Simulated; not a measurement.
# How fast states decay through ScNO4

A new crystal, ScNO4: structure, gap and complex bands. It is built by putting N for As, Sc for Al in the AlAsO4 structure of space group I-4, with the volume rescaled by atomic radii. The parent structure comes from the Materials Project.

Main program and level: unnamed code; PBE DFT, plane waves, PAW files, in the first sound run; inputs show where later runs differ.

Most raw output is cut from this account.

The structure was built from a prototype and need not be the compound's stable phase.

### Step 1. The structure

It takes space group I-4 (No. 82, tetragonal). The conventional cell has a = 5.156 Å, b = 5.156 Å, c = 7.644 Å, α = 90.00°, β = 90.00°, γ = 90.00°. Sc has 4 O at 1.77 Å nearest. N has 4 O at 1.71 Å nearest. O has 1 N at 1.71 Å and 1 Sc at 1.77 Å nearest. It derives from AlAsO4. N for As, Sc for Al in the AlAsO4 structure of space group I-4. Farther neighbours and most contacts between anions are not listed.

### Step 2. Cell and atoms at rest

The substituted atoms don't fit the parent's cell, so cell and atoms relax together. A small smearing keeps the run stable in case the gap closes on the way.

The input, input.yaml:

```yaml
crystal:
  lattice:
    - [-2.5780901527, 2.5780901527, 3.8219622469]
    - [2.5780901527, -2.5780901527, 3.8219622469]
    - [2.5780901527, 2.5780901527, -3.8219622469]
  atoms:
    - { symbol: Sc, position: [0.0, 0.0, 0.0] }
    - { symbol: "N", position: [0.75, 0.25, 0.5] }
    - { symbol: O, position: [0.86716556, 0.25622581, 0.87258609] }
    - { symbol: O, position: [0.74377419, 0.61636028, 0.61093975] }
    - { symbol: O, position: [0.38363972, 0.99457947, 0.12741391] }
    - { symbol: O, position: [0.00542053, 0.13283444, 0.38906025] }
kpoints:
  mp_grid: { grid: [6, 6, 6] }
scf:
  occupations: { method: gaussian, width: 0.03 }
hamiltonian:
  xc: pbe
output:
  forces: true
  stress: true
relax:
  f_tol: 0.02
  max_steps: 60
  cell: {}
```

Started as:

```sh
dft run input.yaml --threads 2 --pin off --max-ram 4096MiB --backend cpu --events-out ev --progress --plain --runs-dir out
```

The job ended after 45 s (2 threads of AMD EPYC 9R45, shared host; peak memory 0.47 GiB).

The steps of the relaxation (22 of 35):

```tsv
step	energy less that of the first step (eV)	largest force component (eV/Å)	pressure (GPa)	volume (Å³)
1	0.0000	7.2189	2.87	101.61
3	-6.1997	2.4592	10.46	92.96
4	-6.5117	1.1664	-2.17	97.00
6	-6.6161	0.1481	0.55	95.30
7	-6.6321	0.1641	0.60	94.20
9	-6.6916	0.0141	0.15	87.31
11	-6.6925	0.0093	0.00	87.22
12*	-6.6678	0.0091	-0.58	87.22
14	-6.6909	0.0523	0.13	82.91
16	-6.6896	0.0016	0.00	83.37
17*	-6.6773	0.0019	-0.16	83.37
19	-6.6853	0.0004	0.00	81.72
20	-6.6845	0.0019	-0.02	81.93
22	-6.6840	0.0030	-0.01	80.97
24*	-6.6802	0.0017	0.00	81.06
25	-6.6834	0.0046	0.03	80.40
27*	-6.6808	0.0024	-0.01	80.46
29*	-6.6811	0.0137	-0.03	79.98
30	-6.6629	0.3966	-1.94	79.93
32	-6.6820	0.0009	-0.01	79.82
33*	-6.6812	0.0009	-0.03	79.82
35*	-6.6815	0.0019	-0.01	79.59
```

Relaxation steps marked * repeat the geometry before them on a plane-wave basis chosen anew for their cell, so energy and pressure can jump there. Other such steps can lie between the rows shown. Relaxation step 30 was tried and not accepted.

Forces are held to the 4 operations that the run works with; a distortion that breaks them can't arise in this run.

```tsv
cell as run	before	after	change
a (Å)	5.282	4.762	-9.9 %
b (Å)	5.282	4.762	-9.9 %
c (Å)	5.282	4.762	-9.9 %
α (°)	121.57	116.83	-3.9 %
β (°)	121.57	116.83	-3.9 %
γ (°)	87.30	95.59	+9.5 %
volume (Å³/atom)	16.94	13.26	-21.7 %
```

The atoms that moved most (Å, as changes of fractional coordinates times the final cell):

```tsv
atom	dx	dy	dz	length
O3	0.145	-0.385	0.027	0.412
O4	-0.385	-0.145	-0.027	0.412
O5	-0.145	0.385	0.027	0.412
O6	0.385	0.145	-0.027	0.412
```

The relaxed structure:

```cif
data_structure
_symmetry_space_group_name_H-M 'P 1'
_symmetry_Int_Tables_number 1
_cell_length_a 4.7615
_cell_length_b 4.7615
_cell_length_c 4.7615
_cell_angle_alpha 116.826
_cell_angle_beta 116.826
_cell_angle_gamma 95.592
_cell_volume 79.59
loop_
_atom_site_label
_atom_site_type_symbol
_atom_site_fract_x
_atom_site_fract_y
_atom_site_fract_z
_atom_site_occupancy
Sc1 Sc 0.00000 0.00000 0.00000 1
N2 N 0.75000 0.25000 0.50000 1
O3 O 0.79428 0.28959 0.82465 1
O4 O 0.71041 0.53506 0.50469 1
O5 O 0.46494 0.96963 0.17535 1
O6 O 0.03037 0.20572 0.49531 1
```

Numbers from this step:

- free energy: -4787.0055 eV
- Fermi energy: 4.865 eV
- pressure: -0.01359 GPa

The largest force component on a free atom ends at 0.0019 eV/Å.

### Step 3. The bulk crystal and its band edges

The energy window and the wavevectors of the next steps follow from the band edges, so these are searched first, off the mesh as well.

The input, input.yaml:

```yaml
crystal:
  lattice:
    - [-2.4940637108, 2.4940637108, 3.1986794891]
    - [2.4940637108, -2.4940637108, 3.1986794891]
    - [2.4940637108, 2.4940637108, -3.1986794891]
  atoms:
    - { symbol: Sc, position: [0.0, 0.0, 0.0] }
    - { symbol: "N", position: [0.75, 0.25, 0.5] }
    - { symbol: O, position: [0.7942820914, 0.2895898381, 0.824652886] }
    - { symbol: O, position: [0.7104101619, 0.5350630478, 0.5046922532] }
    - { symbol: O, position: [0.4649369522, 0.9696292054, 0.175347114] }
    - { symbol: O, position: [0.0303707946, 0.2057179086, 0.4953077468] }
kpoints:
  mp_grid: { grid: [6, 6, 6] }
  band_path: { path: [VBM, CBM], npoints: 30 }
scf:
  occupations: { method: fixed }
hamiltonian:
  xc: pbe
output:
  eigenvalues: true
  write_potential: true
  write_density: true
  volumetric_format: npy
```

Wall time 4.3 s (2 threads); peak memory 0.4 GiB; 8.4 s of CPU time.

Numbers from this step:

- free energy: -4787.0056 eV
- Fermi energy: 3.136 eV
- gap on the k-mesh: 3.458 eV
- gap on path: 3.444 eV, by band count; negative where bands overlap
- direct gap on path: 3.602 eV
- edge places on path: 0, 2.646 1/A along the path

The electronic bands at the labelled points (eV, zero at the Fermi level (highest filled level under fixed occupations); v1 is the highest filled band, c1 the lowest empty one):

```tsv
point	v4	v3	v2	v1	c1	c2	c3	c4
VBM	-1.56	-0.52	-0.42	0.01	3.94	4.50	4.89	5.27
halfway	-1.33	-0.63	-0.44	-0.06	4.13	4.51	5.04	5.25
CBM	-1.81	-0.41	-0.14	-0.14	3.46	4.67	4.91	4.91
```

The searched edges give 3.44 eV, against 3.46 eV on the mesh.

### Step 4. Complex bands

This step: PBE DFT, plane waves, PAW files; complex bands by layer matching along the plane's normal.

The same crystal is laid in a cell whose first two vectors span the (110) plane (indices of the standard conventional cell, whose axes can be ordered otherwise than in the bulk input). At fixed energy and wavevector in the plane the solver finds all kz, real and complex. A few wavevectors are listed, (0, 0), (-0.5, -0.5) and (0.2708, -0.2812) in units of the plane's reciprocal vectors; the slowest state needn't be among them.

The input, input.yaml:

```yaml
crystal:
  lattice:
    - [4.761539463, 0.0, 0.0]
    - [-0.463958585, 4.738881777, 0.0]
    - [2.612749024, -2.369440888, 3.527138725]
  atoms:
    - { symbol: Sc, position: [0.0, 0.0, 0.0] }
    - { symbol: "N", position: [0.25, 0.25, 0.5] }
    - { symbol: O, position: [0.9696292054, 0.2895898382, 0.824652886] }
    - { symbol: O, position: [0.2057179086, 0.5350630478, 0.5046922532] }
    - { symbol: O, position: [0.2895898381, 0.9696292054, 0.175347114] }
    - { symbol: O, position: [0.5350630478, 0.2057179086, 0.4953077468] }
kpoints:
  mp_grid: { grid: [6, 6, 6] }
scf:
  occupations: { method: fixed }
hamiltonian:
  xc: pbe
output:
  eigenvalues: true
  transmission:
    leads: [[0, 0]]
    kpoints: [[0.0, 0.0], [-0.5, -0.5], [0.2708, -0.2812]]
    e_range: [-1.0, 4.44]
    de: 0.14
```

Elapsed: 13 s, on 2 threads; peak memory 0.58 GiB; 18 s of CPU time.

Numbers from this step:

```yaml
level_to_which_the_leads_are_filled: 1.729 eV from the Fermi level
decay_constant_at_the_filling_level_zone_centre: 0.5417 Å⁻¹
decay_constant_at_the_filling_level_slowest_listed_point: 0.5417 Å⁻¹
```

K parallel (0, 0); values up to 1.5 1/Å, a degenerate pair printed once or twice; energies at which all values exceed this have no row. Table of Im kz of the slowest decaying states by energy, zero at the highest filled level on the SCF mesh:

```tsv
energy (eV)	decay 1 (Å⁻¹)	decay 2 (Å⁻¹)	decay 3 (Å⁻¹)	decay 4 (Å⁻¹)
-1.00	0.286	0.589	0.675	0.712
-0.72	0.237	0.450	0.592	0.609
-0.58	0.264	0.574	0.710	0.747
-0.30	0.210	0.374	0.780	0.782
-0.16	0.138	0.314	0.432	0.794
-0.02	0.399	0.405	0.462	0.802
0.12	0.456	0.483	0.496	0.808
0.26	0.498	0.499	0.551	0.810
0.54	0.519	0.559	0.621	0.810
0.68	0.527	0.581	0.646	0.806
0.96	0.537	0.616	0.686	0.794
1.10	0.540	0.629	0.705	0.783
1.38	0.543	0.650	0.747	0.991
1.52	0.543	0.658	0.746	1.00
1.80	0.540	0.670	0.741	1.01
1.94	0.537	0.674	0.737	1.02
2.22	0.530	0.678	0.726	1.01
2.36	0.525	0.678	0.718	1.00
2.64	0.512	0.676	0.700	0.985
2.78	0.505	0.673	0.688	0.976
3.06	0.487	0.660	0.664	0.957
3.20	0.476	0.643	0.657	0.945
3.48	0.449	0.600	0.640	0.915
3.62	0.432	0.522	0.622	0.628
3.90	0.348	0.382	0.598	0.624
4.04	0.165	0.338	0.577	0.618
4.32	0.230	0.526	0.594	0.691
```

K parallel (-0.5, -0.5); values up to 1.5 1/Å, a degenerate pair printed once or twice; energies at which all values exceed this have no row. The Im kz of the slowest decaying states by energy, zero at the highest filled level on the SCF mesh:

```tsv
energy (eV)	decay 1 (Å⁻¹)	decay 2 (Å⁻¹)	decay 3 (Å⁻¹)	decay 4 (Å⁻¹)
-1.00	0.348	0.547	0.717	0.740
-0.72	0.226	0.638	0.668	0.753
-0.58	0.604	0.694	0.772	0.843
-0.30	0.175	0.276	0.730	0.740
-0.16	0.0926	0.687	0.764	0.966
-0.02	0.216	0.509	0.731	0.790
0.12	0.407	0.550	0.740	0.812
0.26	0.507	0.575	0.743	0.830
0.54	0.605	0.625	0.745	0.857
0.68	0.632	0.645	0.744	0.866
0.96	0.668	0.676	0.738	0.879
1.10	0.680	0.688	0.734	0.883
1.38	0.700	0.704	0.719	0.889
1.52	0.707	0.709	0.710	0.890
1.80	0.682	0.718	0.719	0.893
1.94	0.663	0.722	0.723	0.895
2.22	0.614	0.728	0.729	0.842
2.36	0.583	0.730	0.730	0.821
2.64	0.513	0.731	0.732	0.784
2.78	0.471	0.729	0.731	0.765
3.06	0.370	0.722	0.724	0.724
3.20	0.302	0.701	0.716	0.719
3.48	0.642	0.699	0.704	0.897
3.62	0.600	0.688	0.694	0.887
3.90	0.449	0.663	0.669	0.811
4.04	0.258	0.652	0.654	0.779
4.32	0.170	0.614	0.628	0.725
```

K parallel (0.2708, -0.2812); values up to 1.5 1/Å, a degenerate pair printed once or twice; energies at which all values exceed this have no row. Im kz of the slowest decaying states against energy, zero at the highest filled level on the SCF mesh:

```tsv
energy (eV)	decay 1 (Å⁻¹)	decay 2 (Å⁻¹)	decay 3 (Å⁻¹)	decay 4 (Å⁻¹)
-1.00	0.289	0.336	0.448	0.561
-0.72	0.206	0.247	0.337	0.524
-0.44	0.0269	0.537	0.579	0.766
-0.16	0.0494	0.343	0.593	0.636
-0.02	0.381	0.605	0.663	0.799
0.12	0.286	0.292	0.422	0.615
0.40	0.485	0.485	0.494	0.633
0.54	0.520	0.538	0.548	0.640
0.82	0.559	0.613	0.642	0.649
1.10	0.585	0.654	0.662	0.709
1.38	0.602	0.655	0.694	0.728
1.66	0.613	0.653	0.714	0.724
1.94	0.619	0.647	0.714	0.725
2.22	0.619	0.639	0.701	0.725
2.50	0.614	0.627	0.684	0.689
2.78	0.605	0.612	0.638	0.665
2.92	0.598	0.603	0.605	0.655
3.20	0.520	0.579	0.581	0.629
3.48	0.400	0.552	0.552	0.593
3.76	0.174	0.510	0.513	0.541
4.04	0.427	0.452	0.462	0.684
4.32	0.187	0.256	0.303	0.453
```

At the listed wavevectors the last open channel is at -0.02 eV and the next at +3.48 eV on the grid. At +1.66 eV, the grid energy nearest the filling level (the middle of the gap on the SCF mesh), the slowest state at the listed wavevectors decays with κ = 0.542 Å⁻¹, its amplitude falling by e over 1.8 Å. Through 1 nm of this crystal that state's transmission falls by exp(−2 × 0.542 Å⁻¹ × 10 Å) = 2.0e-5.

### Step 5. Decay over the two-dimensional zone

The listed points could miss the slowest state, so one energy near mid-gap is solved on a mesh of 10×10.

Changes to input.yaml since step 4:

```diff
@@ -20,6 +20,2 @@
   eigenvalues: true
-  transmission:
-    leads: [[0, 0]]
-    kpoints: [[0.0, 0.0], [-0.5, -0.5], [0.2708, -0.2812]]
-    e_range: [-1.0, 4.44]
-    de: 0.14
+  transmission: { leads: [[0, 0]], kmesh: [10, 10], e_range: [1.72, 1.73], de: 0.05 }
```

Run time: 14 s. Hardware: 2 threads; peak memory 0.65 GiB.

Numbers from this step:

| Quantity | Value |
| --- | --- |
| least decay constant on the mesh | 0.5411 Å⁻¹ |

Slowest decay constant (1/Å; 0 where a channel is open) over k1 and k2. At 1.7200 eV from the Fermi level.

Ten even steps from '_' (0.541) to '@' (0.691):
```
%%##**++====++**##@@
****++====++++**####
++++==--::::::==****
++====::____..::++++
====++::______::++==
++++++::..____::====
++****==::::::--==++
**####**++++====++**
%%@@##**++====++**##
@@%%**++++==++++**%%
```
Columns: k1 (b1) from -0.5 to 0.4; rows upwards: k2 (b2) from -0.5 to 0.4.

The least value on the mesh is 0.541 Å⁻¹ at +1.72 eV. At that energy the listed points give about 0.541 Å⁻¹ by interpolation, so the mesh holds no clearly slower state.

### Step 6. Band edges at another level, cutoff 500 eV

This step: r2SCAN DFT, plane waves, PAW files.

The edges again with r2SCAN, at the same atoms. Against that run the cutoff is 500 eV against 420.

The input, input.yaml:

```yaml
crystal:
  lattice:
    - [-2.4940637108, 2.4940637108, 3.1986794891]
    - [2.4940637108, -2.4940637108, 3.1986794891]
    - [2.4940637108, 2.4940637108, -3.1986794891]
  atoms:
    - { symbol: Sc, position: [0.0, 0.0, 0.0] }
    - { symbol: "N", position: [0.75, 0.25, 0.5] }
    - { symbol: O, position: [0.7942820914, 0.2895898381, 0.824652886] }
    - { symbol: O, position: [0.7104101619, 0.5350630478, 0.5046922532] }
    - { symbol: O, position: [0.4649369522, 0.9696292054, 0.175347114] }
    - { symbol: O, position: [0.0303707946, 0.2057179086, 0.4953077468] }
kpoints:
  mp_grid: { grid: [6, 6, 6] }
  band_path: { path: [VBM, CBM], npoints: 30 }
scf:
  occupations: { method: fixed }
hamiltonian:
  xc: r2scan
output:
  eigenvalues: true
```

The job ended after 8.3 s (2 threads; peak memory 0.53 GiB).

This step gave:

- free energy: -4797.2381 eV
- Fermi energy: 2.679 eV
- gap on the k-mesh: 3.964 eV
- gap on path: 3.950 eV, by band count; negative where bands overlap
- direct gap on path: 4.104 eV

Electronic bands along the path, in eV, zero at the Fermi level (highest filled level under fixed occupations); v1 is the highest filled band, c1 the lowest empty one:

```tsv
point	v4	v3	v2	v1	c1	c2	c3	c4
VBM	-1.53	-0.51	-0.42	0.01	4.47	5.04	5.44	5.80
halfway	-1.29	-0.62	-0.44	-0.06	4.67	5.05	5.58	5.79
CBM	-1.77	-0.41	-0.14	-0.14	3.96	5.21	5.45	5.45
```

The searched edges give 3.95 eV, against 3.96 eV on the mesh.

### Step 7. Complex bands at another level, cutoff 500 eV

This step: r2SCAN DFT, plane waves, PAW files; complex bands by layer matching along the plane's normal.

The complex bands at that level, over its own gap, at (0, 0) and (-0.5, -0.5).

The input, input.yaml:

```yaml
crystal:
  lattice:
    - [4.761539463, 0.0, 0.0]
    - [-0.463958585, 4.738881777, 0.0]
    - [2.612749024, -2.369440888, 3.527138725]
  atoms:
    - { symbol: Sc, position: [0.0, 0.0, 0.0] }
    - { symbol: "N", position: [0.25, 0.25, 0.5] }
    - { symbol: O, position: [0.9696292054, 0.2895898382, 0.824652886] }
    - { symbol: O, position: [0.2057179086, 0.5350630478, 0.5046922532] }
    - { symbol: O, position: [0.2895898381, 0.9696292054, 0.175347114] }
    - { symbol: O, position: [0.5350630478, 0.2057179086, 0.4953077468] }
kpoints:
  mp_grid: { grid: [6, 6, 6] }
scf:
  occupations: { method: fixed }
hamiltonian:
  xc: r2scan
output:
  eigenvalues: true
  transmission:
    leads: [[0, 0]]
    kpoints: [[0.0, 0.0], [-0.5, -0.5]]
    e_range: [-1.0, 4.95]
    de: 0.15
```

Run time: 15 s. Hardware: 2 threads; peak memory 0.82 GiB.

This step gave:

| Quantity | Value |
| --- | --- |
| level to which the leads are filled | 1.982 eV from the Fermi level |
| decay constant at the filling level, zone centre | 0.5560 Å⁻¹ |
| decay constant at the filling level, slowest listed point | 0.556 Å⁻¹ |

K parallel (0, 0); values up to 1.5 1/Å, a degenerate pair printed once or twice; energies at which all values exceed this have no row. Im kz of the slowest decaying states against energy, zero at the highest filled level on the SCF mesh:

```tsv
energy (eV)	decay 1 (Å⁻¹)	decay 2 (Å⁻¹)	decay 3 (Å⁻¹)	decay 4 (Å⁻¹)
-1.00	0.229	0.291	0.548	0.679
-0.70	0.216	0.412	0.502	0.623
-0.55	0.313	0.560	0.628	0.791
-0.25	0.250	0.419	0.757	0.812
-0.10	0.288	0.357	0.458	0.790
0.05	0.432	0.442	0.483	0.818
0.20	0.485	0.501	0.517	0.831
0.35	0.515	0.524	0.566	0.833
0.65	0.535	0.582	0.631	0.832
0.80	0.543	0.604	0.654	0.829
1.10	0.552	0.638	0.691	0.818
1.40	0.557	0.662	0.723	0.798
1.55	0.558	0.672	0.743	0.780
1.85	0.558	0.686	0.759	1.02
2.00	0.556	0.691	0.757	1.03
2.30	0.550	0.698	0.748	1.03
2.45	0.546	0.699	0.742	1.02
2.75	0.536	0.699	0.727	1.00
3.05	0.523	0.695	0.707	0.989
3.20	0.515	0.691	0.695	0.981
3.50	0.496	0.666	0.680	0.961
3.65	0.485	0.649	0.673	0.950
3.95	0.458	0.605	0.654	0.922
4.10	0.442	0.577	0.642	0.898
4.40	0.390	0.396	0.600	0.610
4.55	0.237	0.359	0.588	0.595
4.85	0.169	0.530	0.573	0.701
```

K parallel (-0.5, -0.5); values up to 1.5 1/Å, a degenerate pair printed once or twice; energies at which all values exceed this have no row. The Im kz of the slowest decaying states by energy, zero at the highest filled level on the SCF mesh:

```tsv
energy (eV)	decay 1 (Å⁻¹)	decay 2 (Å⁻¹)	decay 3 (Å⁻¹)	decay 4 (Å⁻¹)
-1.00	0.346	0.518	0.704	0.761
-0.70	0.212	0.644	0.653	0.757
-0.40	0.0746	0.443	0.681	0.789
-0.10	0.305	0.635	0.729	0.772
0.05	0.327	0.552	0.756	0.800
0.20	0.472	0.580	0.766	0.823
0.50	0.604	0.629	0.774	0.857
0.80	0.660	0.670	0.776	0.878
1.10	0.691	0.699	0.772	0.891
1.40	0.712	0.718	0.763	0.898
1.70	0.728	0.730	0.748	0.901
2.00	0.724	0.737	0.740	0.902
2.15	0.708	0.739	0.744	0.902
2.45	0.664	0.744	0.752	0.903
2.75	0.604	0.749	0.756	0.857
3.05	0.531	0.749	0.757	0.809
3.35	0.444	0.744	0.753	0.767
3.65	0.326	0.722	0.734	0.742
3.95	0.0701	0.665	0.717	0.723
4.25	0.572	0.694	0.695	0.806
4.55	0.338	0.663	0.666	0.747
4.85	0.170	0.621	0.638	0.696
```

At the listed wavevectors the last open channel is at -0.10 eV and the next at +4.10 eV on the grid. At +2.00 eV, the grid energy nearest the filling level (the middle of the gap on the SCF mesh), the slowest state at the listed wavevectors decays with κ = 0.556 Å⁻¹, its amplitude falling by e over 1.8 Å; the first such run, plane (110), gave 0.542 Å⁻¹ over as many of its listed wavevectors.

### Step 8. What came out

- band gap: 3.44 eV
- least decay constant at mid-gap, normal to (110): 0.542 Å⁻¹
- least decay constant on a mesh, normal to (110): 0.541 Å⁻¹
- least decay constant, r2SCAN: 0.556 Å⁻¹

With PBE, the slowest decay at the wavevectors tried is κ = 0.542 Å⁻¹, normal to (110). Through such a film the transmission near mid-gap falls as exp(−2κd), a factor of ten every 2.1 Å. A free electron under a barrier of half the gap would need a mass of 0.65 mₑ to decay at this rate. With r2SCAN the gap goes from 3.44 to 3.95 eV and the decay constant, over the first 2 listed wavevectors, from 0.542 to 0.556 Å⁻¹. The compound is made up by substitution; its stability against other phases and against distortions of the cell's symmetry was not tested. A semilocal functional narrows gaps, so real decay constants are likely larger.

[Logs are printed without paths, hosts, clocks, repeated set-up lines and the standing remarks that a program may print on its own settings, such as how far it seeks lower states.]

[Hosts, paths, dates, database ids (printed as entryN), source tags and the programs' standing remarks are cut or masked in the printed files.]

[New means built here by substitution; the compound itself may be known and measured.]
